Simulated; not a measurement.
# The 1T-NiS2 bilayer (AA) under a gate, part 2 of 3

Wanted: Fermi level and gate voltage of the 1T-NiS2 bilayer (AA) as it is charged.

Plane-wave DFT, PBE-D3(BJ), built-in PAW.

So far. Step 2 (Relaxation): The lattice constant a goes from 3.350 to 3.341 Å.

## 3. Gated layer, added electrons 0, start network

The slab is cut off from its images along the normal. A charged sheet stands for each gate, the layer takes the opposite charge, and a barrier ahead of the sheet keeps electrons from leaking to it. The uncharged case sets the zero; a dense mesh is needed because few carriers fill a small part of the zone.

The cell differs from the one that the last finished run ended in (c 45.175 → 43.937 Å).

Input file input.yaml:

```yaml
crystal:
  lattice:
    - [3.3407205607, 0.0, 0.0]
    - [-1.6703602803, 2.8931488725, 0.0]
    - [0.0, 0.0, 43.9372632947]
  atoms:
    - { symbol: S, position: [0.6666666667, 0.3333333333, 0.4221928862] }
    - { symbol: Ni, position: [0.0, 0.0, 0.449160948] }
    - { symbol: S, position: [0.3333333333, 0.6666666667, 0.4752201396] }
    - { symbol: S, position: [0.6666666667, 0.3333333333, 0.5247798604] }
    - { symbol: Ni, position: [0.0, 0.0, 0.550839052] }
    - { symbol: S, position: [0.3333333333, 0.6666666667, 0.5778071138] }
  periodic: [true, true, false]
  symmetry: { detect: true }
kpoints:
  mp_grid: { grid: [48, 48, 1] }
  band_path:
    path: [[0, 0, 0], [0.5, 0, 0], [0.33333333, 0.33333333, 0], [0, 0, 0]]
    npoints: 16
hamiltonian:
  xc: pbe
  dispersion: d3bj
scf:
  occupations: { method: fermi_dirac, width: 0.02585 }
  convergence: { dr2_threshold: 1.0e-10 }
output:
  forces: true
  eigenvalues: true
  dos: { projected: true, e_range: [-3, 3], de: 0.01 }
  write_potential: true
  write_density: true
  volumetric_format: npy
  elf: true
external_charges:
  - { charge: 0, barrier: 10, axis: 3, height: 28.887, sigma: 0.25 }
```

Run with:

```console
dft run input.yaml --threads 4 --pin off --max-ram 16384MiB --backend cpu --events-out ev --progress --plain --runs-dir out
```

Numbers of over 12 decimals in the logs are rounded to 6 here.

What it wrote:

```text
[...]
Crystal: 6 atoms, lattice volume = 424.663 Å³
Basis set: ecut = 420 eV, 8391 PW (Γ), exchange–correlation on 48×48×600 points (8 copies of the dense FFT grid, shifted against one another)
Bands: 36, of which v1, the nominal top of the filled ones, is band 30 counted from 1 (29 counted from 0)
Symmetry: 6 space group operations
k-points: 217 of 2304 (time reversal used)
[...]
SCF iter   1: F=—  HF=-15290.912255 eV  |F-HF|=—  |Δ(HF+E_count)|=         —  Δρ=4.91e-3  dr2=1.70e-1  ethr=1.77e-3  ⟨swp⟩=18.3  Hψ=65402  notcnv=0
[...]
SCF iter  11: F=-15290.902194 eV  HF=-15290.902194 eV  |F-HF|=2.59e-9  |Δ(HF+E_count)|=   7.97e-9  Δρ=1.10e-7  dr2=4.72e-11  ethr=1.00e-12  ⟨swp⟩=16.7  Hψ=72583  notcnv=0
SCF 1 converged in 11 iterations: F = -15290.902194 eV  dr2 = 4.72e-11
[...]
NSCF: frozen V_eff on 49 k-points
[...]
SCF converged after 11 iterations
Free energy (F): -15290.902194 eV
[...]
Internal energy: -15290.896326 eV  (E = F + TS)
E sigma→0 (E₀):  -15290.899260 eV
Entropy (-TS):   -0.005868 eV (-0.978 meV/atom)
Fermi energy:    -5.430375 eV
[...]
--- Forces (eV/Å), atoms and charges each counted from 1 ---
  atom   1  S     -0.00000000    -0.00000000    -0.00392086
  atom   2  Ni     0.00000000    -0.00000000     0.00576004
  atom   3  S      0.00000000    -0.00000000     0.00100284
  atom   4  S      0.00000000     0.00000000    -0.00118012
  atom   5  Ni    -0.00000000     0.00000000    -0.00653969
  atom   6  S      0.00000000    -0.00000000    -0.00012384
  external charge   1     0.00000000     0.00000000     0.00500125
  max |Σ_I F_I| component, the external charges' with the atoms': 3.81e-7 eV/Å
--- Band table (eV; the first three rows and the last of 217) ---
  k-point 0: bands = [... 26 lower, -6.2063, -5.8626, -5.8626, -4.9137, -4.2394, -4.2394, -3.8506, -3.8506, ... 2 higher]
  k-point 1: bands = [... 26 lower, -6.2115, -5.8832, -5.8659, -4.9006, -4.2642, -4.2449, -3.8732, -3.8527, ... 2 higher]
  k-point 2: bands = [... 26 lower, -6.2270, -5.9440, -5.8762, -4.8725, -4.3301, -4.2608, -3.9393, -3.8588, ... 2 higher]
  k-point 216: bands = [... 26 lower, -7.4144, -7.4144, -7.1460, -7.1458, -5.4085, -5.4082, -4.2117, -4.2116, ... 2 higher]
```

The job ended after 2 min (4 threads of Arm Neoverse V2, shared host; peak memory 2.3 GiB).

Numbers from this step:

| Property | Result |
| --- | --- |
| energy at zero smearing | -15290.8993 eV |
| potential beyond the upper barrier and gate, less the barrier, from the Fermi level | 5.417 eV |

Running mean over a fixed 2.8 Å (it still follows the layers) of the planar mean; beyond a gate it holds the 10 eV model barrier. Electron's electrostatic potential energy less the Fermi level against z:

```csv
z (Å),electron's electrostatic potential energy less the Fermi level (eV)
4,5.44
5,5.44
6,5.44
7,5.44
8,5.44
9,5.44
10,5.44
11,5.44
12,5.44
13,5.44
14,5.44
15,5.44
16,5.29
17,2.99
18,-1.88
19,-7.44
20,-8.86
21,-5.49
22,-4.02
23,-5.72
24,-8.94
25,-7.15
26,-1.55
27,3.26
28,7.12
29,10.8
30,14.4
31,15.4
32,15.4
33,15.4
34,15.4
35,15.4
36,15.4
37,15.4
38,15.4
39,15.4
40,15.4
```

The density of states has structure finer than the step of the table below, so its rows give means over 0.2 eV, whole bins alone (the curve runs from -3 to 2 eV). Peaks (eV: height): -2.55: 14.7, -2.38: 26.2, -2.05: 13.7, -2.01: 23.2, -1.78: 13.5, 0.83: 15.9, 1.14: 11.2.

The density of states by energy, zero at the Fermi level; means over each step:

```csv
energy (eV),density of states (states/eV a cell)
-2.8,4.67
-2.6,6.02
-2.4,15.6
-2.2,7.26
-2.0,9.69
-1.8,7.09
-1.6,5.66
-1.4,6.09
-1.2,5.21
-1.0,3.37
-0.8,2.61
-0.6,1.99
-0.4,1.50
-0.2,0.381
0.0,2.46
0.2,4.96
0.4,3.37
0.6,3.97
0.8,5.81
1.0,5.15
1.2,6.79
1.4,7.11
1.6,1.72
1.8,0
```

Projected DOS per atom over height of the atomic layer and energy from the Fermi level. Layers: S Ni S S Ni S from below.

Ten even steps from '_' (0.00 states/eV) to '@' (6.90 states/eV), each cell a mean:
```
____________
____________
....::::....
............
............
............
____________
....____....
....____....
____________
____________
____________
____________
..________..
............
............
..::____::..
..--____--..
__--____--__
__@@____@@__
__..____..__
..::____::..
```
Columns: height of the atomic layer (Å) from 18.6 to 25.4 (not evenly spaced); rows upwards: energy from the Fermi level (eV) from -2.98 to 1.97.

Electronic bands along the path, in eV, zero at the Fermi level:

```csv
point,band 27,band 28,band 29,band 30,band 31,band 32,band 33,band 34
Γ,-0.78,-0.43,-0.43,0.52,1.19,1.19,1.58,1.58
halfway,-1.46,-1.37,-1.11,-0.48,-0.03,0.88,1.17,1.51
M,-2.46,-2.21,-2.20,-1.41,0.59,0.82,1.17,1.59
halfway,-2.24,-2.01,-1.81,-1.47,0.32,0.52,0.89,1.43
K,-1.98,-1.98,-1.72,-1.72,0.02,0.02,1.22,1.22
halfway,-1.54,-1.46,-1.23,-0.63,0.40,0.61,0.65,1.48
Γ,-0.78,-0.43,-0.43,0.52,1.19,1.19,1.58,1.58
```

Electrostatic potential energy in the ca plane at fractional y = 0.000, with atoms of Ni within 0.2 Å of it. With pseudopotentials it is smooth inside the atoms' cores, unlike the true potential.

Ten even steps from '0' (-63 eV) to '9' (0 eV), each cell a mean:
```
99999999999999999999984001699999996100489999
99999999999999999999997435899999998534799999
99999999999999999999988888889999988888889999
99999999999999999999888999888999888999888999
99999999999999999999888999888999888999888999
99999999999999999999888888888999888888888999
99999999999999999999998667899999998766899999
99999999999999999999986102799999997201589999
99999999999999999999983000589999995000389999
```
Columns run along c (16.0 Å, from fractional 0.25 to 0.62 of the cell; values clipped at the 3rd and 97th percentile), rows up along a (3.3 Å). Atoms in or near the plane, at fractional coordinates: Ni at (0.45, 0.00), Ni at (0.55, 0.00).

ELF in the ca plane at fractional y = 0.000, with atoms of Ni within 0.2 Å of it. It is the smooth field of the valence electrons, not physical close to the nuclei.

Ten even steps from '0' (0.00) to '9' (0.75), each cell a mean:
```
00000000000000000001123564221000122465321100
00000000000000000013442332243101342233234310
00000000000000001357875223686313686322578753
00000000000000012589997425898525898524799985
00000000000000013689997425899535998524799986
00000000000000002478996324798424797423689874
00000000000000000134653222465212464222356531
00000000000000000001222453222000222354222100
00000000000000000000123685321000123587421000
```
Columns run along c (16.0 Å, from fractional 0.25 to 0.62 of the cell), rows up along a (3.3 Å). Atoms in or near the plane, at fractional coordinates: Ni at (0.45, 0.00), Ni at (0.55, 0.00).

Valence density in the ca plane at fractional y = 0.000, with atoms of Ni within 0.2 Å of it. It is the smooth field of the valence electrons, not physical close to the nuclei.

Ten steps, logarithmic in the rise over the least value, from '0' (0 e/Å³) to '9' (44 e/Å³), each cell a mean:
```
00000000000000000000013786200000002687310000
00000000000000000000011343100000001343110000
00000000000000000000111111110000011111111000
00000000000000000000111101111000111101111100
00000000000000000001111101111000111101111100
00000000000000000000111111111000111111111000
00000000000000000000011222110000011222110000
00000000000000000000012575200000002576210000
00000000000000000000014897300000003798410000
```
Columns run along c (16.0 Å, from fractional 0.25 to 0.62 of the cell), rows up along a (3.3 Å). Atoms in or near the plane, at fractional coordinates: Ni at (0.45, 0.00), Ni at (0.55, 0.00).

There is no gap.

## 4. Gated layer, added electrons 1×10¹³ per cm², start atoms

input.yaml, the sections that differ from step 3:

```yaml
total_charge: -0.009665
kpoints:
  mp_grid: { grid: [48, 48, 1] }
output:
  forces: true
  eigenvalues: true
  write_potential: true
  write_density: true
  volumetric_format: npy
external_charges:
  - { charge: 0, barrier: 10, axis: 3, height: 28.887, sigma: 0.25 }
  - { charge: 0.009665, axis: 3, height: 30.387, sigma: 0.5 }
# crystal, hamiltonian, scf: as in step 3
```

What it wrote:

```text
[...]
Crystal: 6 atoms, lattice volume = 424.663 Å³
Basis set: ecut = 420 eV, 8391 PW (Γ), exchange–correlation on 48×48×600 points (8 copies of the dense FFT grid, shifted against one another)
Bands: 37, of which v1, the nominal top of the filled ones, is band 30 counted from 1 (29 counted from 0)
Symmetry: 6 space group operations
k-points: 217 of 2304 (time reversal used)
[...]
SCF iter   1: F=—  HF=-15291.917523 eV  |F-HF|=—  |Δ(HF+E_count)|=         —  Δρ=4.10e-2  dr2=7.61e0  ethr=3.10e-3  ⟨swp⟩=19.7  Hψ=66298  notcnv=0
[...]
SCF iter  16: F=-15290.951324 eV  HF=-15290.951324 eV  |F-HF|=2.91e-11  |Δ(HF+E_count)|=  4.91e-11  Δρ=2.92e-8  dr2=8.21e-12  ethr=1.00e-12  ⟨swp⟩=10.9  Hψ=61075  notcnv=0
SCF 1 converged in 16 iterations: F = -15290.951324 eV  dr2 = 8.21e-12
[...]
SCF converged after 16 iterations
an eigenvalue changed by more than its tolerance at an iteration that met the thresholds in force, so the SCF went on 2 times, its first undamped step at iteration 13: the last check found none over its tolerance
Free energy (F): -15290.951324 eV
[...]
Internal energy: -15290.945362 eV  (E = F + TS)
E sigma→0 (E₀):  -15290.948343 eV
Entropy (-TS):   -0.005963 eV (-0.994 meV/atom)
Fermi energy:    -5.072585 eV
[...]
--- Forces (eV/Å), atoms and charges each counted from 1 ---
  atom   1  S     -0.00000000     0.00000000    -0.00519408
  atom   2  Ni    -0.00000000     0.00000000     0.00622602
  atom   3  S      0.00000000     0.00000000     0.00291036
  atom   4  S     -0.00000000     0.00000000    -0.00966142
  atom   5  Ni    -0.00000000     0.00000000    -0.00624108
  atom   6  S      0.00000000     0.00000000     0.00723008
  external charge   1     0.00000000     0.00000000     0.00560474
  external charge   2     0.00000000     0.00000000    -0.00087416
  max |Σ_I F_I| component, the external charges' with the atoms': 4.61e-7 eV/Å
--- Band table (eV; the first three rows and the last of 217) ---
  k-point 0: bands = [... 26 lower, -5.8505, -5.5071, -5.5071, -4.5607, -3.8837, -3.8837, -3.4944, -3.4944, ... 3 higher]
  k-point 1: bands = [... 26 lower, -5.8557, -5.5278, -5.5104, -4.5475, -3.9085, -3.8892, -3.5171, -3.4965, ... 3 higher]
  k-point 2: bands = [... 26 lower, -5.8711, -5.5887, -5.5207, -4.5191, -3.9745, -3.9051, -3.5832, -3.5026, ... 3 higher]
  k-point 216: bands = [... 26 lower, -7.0576, -7.0569, -6.7934, -6.7873, -5.0566, -5.0516, -3.8588, -3.8561, ... 3 higher]
```

Run time: 2.8 min. Hardware: 4 threads; peak memory 2.3 GiB; 11 min of CPU time.

This step gave:

| Property | Result |
| --- | --- |
| energy at zero smearing | -15290.9483 eV |
| potential beyond the upper barrier and gate, less the barrier, from the Fermi level | 4.699 eV |

Against the uncharged case this takes +0.72 V.

## 5. Gated layer, added electrons 3×10¹³ per cm², start atoms

Changes to input.yaml since step 4:

```diff
@@ -14,3 +14,3 @@
   symmetry: { detect: true }
-total_charge: -0.009665
+total_charge: -0.028996
 kpoints:
@@ -31,2 +31,2 @@
   - { charge: 0, barrier: 10, axis: 3, height: 28.887, sigma: 0.25 }
-  - { charge: 0.009665, axis: 3, height: 30.387, sigma: 0.5 }
+  - { charge: 0.028996, axis: 3, height: 30.387, sigma: 0.5 }
```

What it wrote:

```text
[...]
Crystal: 6 atoms, lattice volume = 424.663 Å³
Basis set: ecut = 420 eV, 8391 PW (Γ), exchange–correlation on 48×48×600 points (8 copies of the dense FFT grid, shifted against one another)
Bands: 37, of which v1, the nominal top of the filled ones, is band 30 counted from 1 (29 counted from 0)
Symmetry: 6 space group operations
k-points: 217 of 2304 (time reversal used)
[...]
--- Band table (eV; the first three rows and the last of 217) ---
  k-point 0: bands = [... 26 lower, -5.1443, -4.8011, -4.8011, -3.8601, -3.1775, -3.1775, -2.7870, -2.7870, ... 3 higher]
  k-point 1: bands = [... 26 lower, -5.1494, -4.8219, -4.8044, -3.8466, -3.2024, -3.1830, -2.8097, -2.7891, ... 3 higher]
  k-point 2: bands = [... 26 lower, -5.1648, -4.8832, -4.8146, -3.8176, -3.2685, -3.1990, -2.8759, -2.7953, ... 3 higher]
  k-point 216: bands = [... 26 lower, -6.3491, -6.3472, -6.0927, -6.0753, -4.3580, -4.3435, -3.1583, -3.1500, ... 3 higher]
[key lines of the parts left out:]
SCF converged after 17 iterations
Free energy (F): -15291.030342 eV
Fermi energy:    -4.362367 eV
```

Run time: 2.6 min. Hardware: 4 threads; peak memory 2.3 GiB.

Against the uncharged case this takes +2.14 V.

## 6. Gated layer, added electrons 6×10¹³ per cm², start atoms

Changes to input.yaml since step 5:

```diff
@@ -14,3 +14,3 @@
   symmetry: { detect: true }
-total_charge: -0.028996
+total_charge: -0.057991
 kpoints:
@@ -31,2 +31,2 @@
   - { charge: 0, barrier: 10, axis: 3, height: 28.887, sigma: 0.25 }
-  - { charge: 0.028996, axis: 3, height: 30.387, sigma: 0.5 }
+  - { charge: 0.057991, axis: 3, height: 30.387, sigma: 0.5 }
```

What it wrote:

```text
[...]
Crystal: 6 atoms, lattice volume = 424.663 Å³
Basis set: ecut = 420 eV, 8391 PW (Γ), exchange–correlation on 48×48×600 points (8 copies of the dense FFT grid, shifted against one another)
Bands: 37, of which v1, the nominal top of the filled ones, is band 30 counted from 1 (29 counted from 0)
Symmetry: 6 space group operations
k-points: 217 of 2304 (time reversal used)
[...]
--- Band table (eV; the first three rows and the last of 217) ---
  k-point 0: bands = [... 26 lower, -4.1005, -3.7566, -3.7566, -2.8248, -2.1336, -2.1336, -1.7404, -1.7404, ... 3 higher]
  k-point 1: bands = [... 26 lower, -4.1056, -3.7775, -3.7599, -2.8110, -2.1585, -2.1391, -1.7631, -1.7425, ... 3 higher]
  k-point 2: bands = [... 26 lower, -4.1209, -3.8392, -3.7701, -2.7810, -2.2249, -2.1551, -1.8294, -1.7486, ... 3 higher]
  k-point 216: bands = [... 26 lower, -5.3013, -5.2985, -5.0554, -5.0223, -3.3249, -3.2967, -2.1221, -2.1056, ... 3 higher]
[key lines of the parts left out:]
SCF converged after 14 iterations
Free energy (F): -15291.101306 eV
Fermi energy:    -3.312472 eV
```

Elapsed: 2.2 min, on 4 threads; peak memory 2.4 GiB.

Against the uncharged case this takes +4.25 V.

## 7. Gated layer, added electrons 10×10¹³ per cm², start atoms

Changes to input.yaml since step 6:

```diff
@@ -14,3 +14,3 @@
   symmetry: { detect: true }
-total_charge: -0.057991
+total_charge: -0.096652
 kpoints:
@@ -31,2 +31,2 @@
   - { charge: 0, barrier: 10, axis: 3, height: 28.887, sigma: 0.25 }
-  - { charge: 0.057991, axis: 3, height: 30.387, sigma: 0.5 }
+  - { charge: 0.096652, axis: 3, height: 30.387, sigma: 0.5 }
```

What it wrote:

```text
[...]
Crystal: 6 atoms, lattice volume = 424.663 Å³
Basis set: ecut = 420 eV, 8391 PW (Γ), exchange–correlation on 48×48×600 points (8 copies of the dense FFT grid, shifted against one another)
Bands: 37, of which v1, the nominal top of the filled ones, is band 30 counted from 1 (29 counted from 0)
Symmetry: 6 space group operations
k-points: 217 of 2304 (time reversal used)
[...]
--- Band table (eV; the first three rows and the last of 217) ---
  k-point 0: bands = [... 26 lower, -2.7449, -2.3984, -2.3984, -1.4818, -0.7772, -0.7772, -0.3791, -0.3791, ... 3 higher]
  k-point 1: bands = [... 26 lower, -2.7499, -2.4195, -2.4017, -1.4674, -0.8023, -0.7827, -0.4019, -0.3812, ... 3 higher]
  k-point 2: bands = [... 26 lower, -2.7650, -2.4817, -2.4119, -1.4358, -0.8691, -0.7987, -0.4683, -0.3875, ... 3 higher]
  k-point 216: bands = [... 26 lower, -3.9394, -3.9367, -3.7048, -3.6533, -1.9821, -1.9365, -0.7750, -0.7478, ... 3 higher]
[key lines of the parts left out:]
SCF converged after 17 iterations
Free energy (F): -15291.109036 eV
Fermi energy:    -1.948597 eV
```

Elapsed: 2.6 min, on 4 threads; peak memory 2.4 GiB.

Against the uncharged case this takes +6.99 V.

## 8. Gated layer, added electrons -1×10¹³ per cm², start atoms

Changes to input.yaml since step 7:

```diff
@@ -14,3 +14,3 @@
   symmetry: { detect: true }
-total_charge: -0.096652
+total_charge: 0.009665
 kpoints:
@@ -31,2 +31,2 @@
   - { charge: 0, barrier: 10, axis: 3, height: 28.887, sigma: 0.25 }
-  - { charge: 0.096652, axis: 3, height: 30.387, sigma: 0.5 }
+  - { charge: -0.009665, axis: 3, height: 30.387, sigma: 0.5 }
```

What it wrote:

```text
[...]
Crystal: 6 atoms, lattice volume = 424.663 Å³
Basis set: ecut = 420 eV, 8391 PW (Γ), exchange–correlation on 48×48×600 points (8 copies of the dense FFT grid, shifted against one another)
Bands: 36, of which v1, the nominal top of the filled ones, is band 30 counted from 1 (29 counted from 0)
Symmetry: 6 space group operations
k-points: 217 of 2304 (time reversal used)
[...]
--- Band table (eV; the first three rows and the last of 217) ---
  k-point 0: bands = [... 26 lower, -6.5638, -6.2196, -6.2196, -5.2683, -4.5968, -4.5968, -4.2083, -4.2083, ... 2 higher]
  k-point 1: bands = [... 26 lower, -6.5690, -6.2402, -6.2229, -5.2554, -4.6216, -4.6023, -4.2308, -4.2103, ... 2 higher]
  k-point 2: bands = [... 26 lower, -6.5845, -6.3008, -6.2332, -5.2276, -4.6874, -4.6181, -4.2969, -4.2164, ... 2 higher]
  k-point 216: bands = [... 26 lower, -7.7737, -7.7728, -7.5059, -7.5000, -5.7665, -5.7619, -4.5688, -4.5659, ... 2 higher]
[key lines of the parts left out:]
SCF converged after 13 iterations
Free energy (F): -15290.846604 eV
Fermi energy:    -5.789843 eV
```

The job ended after 1.9 min (4 threads; peak memory 2.3 GiB).

Against the uncharged case this takes -0.72 V.

## 9. Gated layer, added electrons -3×10¹³ per cm², start atoms

Changes to input.yaml since step 8:

```diff
@@ -14,3 +14,3 @@
   symmetry: { detect: true }
-total_charge: 0.009665
+total_charge: 0.028996
 kpoints:
@@ -31,2 +31,2 @@
   - { charge: 0, barrier: 10, axis: 3, height: 28.887, sigma: 0.25 }
-  - { charge: -0.009665, axis: 3, height: 30.387, sigma: 0.5 }
+  - { charge: -0.028996, axis: 3, height: 30.387, sigma: 0.5 }
```

What it wrote:

```text
[...]
Crystal: 6 atoms, lattice volume = 424.663 Å³
Basis set: ecut = 420 eV, 8391 PW (Γ), exchange–correlation on 48×48×600 points (8 copies of the dense FFT grid, shifted against one another)
Bands: 36, of which v1, the nominal top of the filled ones, is band 30 counted from 1 (29 counted from 0)
Symmetry: 6 space group operations
k-points: 217 of 2304 (time reversal used)
[...]
--- Band table (eV; the first three rows and the last of 217) ---
  k-point 0: bands = [... 26 lower, -7.2834, -6.9378, -6.9378, -5.9822, -5.3162, -5.3162, -4.9277, -4.9277, ... 2 higher]
  k-point 1: bands = [... 26 lower, -7.2886, -6.9584, -6.9412, -5.9695, -5.3410, -5.3217, -4.9503, -4.9298, ... 2 higher]
  k-point 2: bands = [... 26 lower, -7.3042, -7.0185, -6.9515, -5.9422, -5.4066, -5.3375, -5.0162, -4.9359, ... 2 higher]
  k-point 216: bands = [... 26 lower, -8.4970, -8.4941, -8.2304, -8.2120, -6.4877, -6.4732, -5.2874, -5.2788, ... 2 higher]
[key lines of the parts left out:]
SCF converged after 18 iterations
Free energy (F): -15290.715913 eV
Fermi energy:    -6.513480 eV
```

Run time: 2.6 min. Hardware: 4 threads; peak memory 2.3 GiB.

Against the uncharged case this takes -2.17 V.

(Continued in part 3 of 3.)

[Logs are printed without paths, hosts, clocks, repeated set-up lines and the standing remarks that a program may print on its own settings, such as how far it seeks lower states.]

[Hosts, paths, dates, database ids (printed as entryN), source tags and the programs' standing remarks are cut or masked in the printed files.]

[Maps of the electrostatic potential energy from the program leave out the sawtooth potential of an applied field or a dipole correction, so their vacuum need not be flat; planar profiles and work functions include it.]

[The density of states shown here was stored with 400 of the rows of the run's finer table, so its peaks can read low, often by over a quarter, or be missed, and its means over a window can be off by a tenth or more.]
